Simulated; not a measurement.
## LiF (model cell, started as zinc blende): vibrational entropy S against temperature, fitted and tested on a withheld row

System: LiF (model cell, started as zinc blende), 1 Li and 1 F in the cell, space group F-43m. Cell as run: a = 3.048, b = 3.048, c = 3.048 Å, angles 60.0, 60.0, 60.0°, 2 atoms. From the study “LiF (model cell, started as zinc blende): from the cell to its phonons”.

Method: DFT PBEsol, scalar-relativistic, plane waves, PAW; PAW set soft_1. Settings shared by all rows: cutoff 420 eV, 8×8×8 k-mesh, 4×4×4 q-mesh, fixed occupations, PAW set soft 1. The program's warnings: phonon interpolation lacks quadrupole term. Without the field, the optical modes at Γ form one degenerate level at 432 cm⁻¹. With the macroscopic field of the longitudinal modes the top of the zone-centre spectrum lies at 658 cm⁻¹, against 432 cm⁻¹ without it. The starting cell was built on a prototype and not taken from a measurement, so the phase need not exist. These are harmonic frequencies at zero temperature: anharmonic shifts, linewidths and thermal expansion are left out.

Harmonic thermodynamic functions per atom, from the density of states. Interpolated from a 4×4×4 q mesh.

Computed values, one withheld:

```csv
temperature (K),vibrational entropy S (J/mol-atom/K)
0,0.00
50,0.79
100,3.72
200,11.34
300,18.43
400,?
500,29.31
600,33.51
700,37.14
800,40.33
900,43.16
1000,45.72
```

Choose a law, fit it, and give the withheld vibrational entropy S (temperature = 400 K).

**Law.** At high temperature the harmonic entropy is S = 3R [ln(T/θ₀) + 1] + b/T², with kθ₀ the geometric mean of ħω, so S − 3R ln T is a straight line in 1/T² (3R = 24.943 J/(mol K), T in K). Only rows from 300 K up are used. In symbols, S − 3R ln T = c0 + c1 (10⁴/T²), with vibrational entropy S in J/mol-atom/K.

**Fit.** Least squares on 7 rows: the means are 0.0338953 for 10⁴/T² and -125.91 for S − 3R ln T; the sums about the means are Sxx = 0.00758787 and Sxy = 0.204825. So c1 = Sxy/Sxx = 26.9937 and c0 = -125.91 − c1 × 0.0338953 = -126.825.

```csv
temperature (K),10⁴/T²,S − 3R ln T,computed,fit,computed − fit
300,0.11111,-123.8417,18.43,18.446,-0.016
500,0.04,-125.7035,29.31,29.268,0.042
600,0.027778,-126.0512,33.51,33.486,0.024
700,0.020408,-126.2662,37.14,37.132,0.008
800,0.015625,-126.4069,40.33,40.334,-0.004
900,0.012346,-126.5149,43.16,43.183,-0.023
1000,0.01,-126.5829,45.72,45.748,-0.028
```

The intercept is 3R (1 − ln θ₀), so θ₀ = exp(1 − c0/3R) = 439 K, or 305 cm⁻¹.

**Prediction.** At temperature = 400 K, 10⁴/T² = 0.0625, the fit gives S − 3R ln T = -125.1379, so the law predicts 24.310 J/mol-atom/K. The computed value is 24.36 J/mol-atom/K, 0.050 above the prediction (0.2 % of it). The row lies between fitted rows, so this is an interpolation.

Measured cost: 21 s on 4 threads of Arm Neoverse V1, shared host (DFPT phonons, PBEsol, LiF, 2 atoms, k-mesh 8×8×8, cutoff 420 eV, q-mesh 4×4×4).

[Logs are printed without paths, hosts, clocks, repeated set-up lines and the standing remarks that a program may print on its own settings, such as how far it seeks lower states.]

[Hosts, paths, dates, database ids (printed as entryN), source tags and the programs' standing remarks are cut or masked in the printed files.]
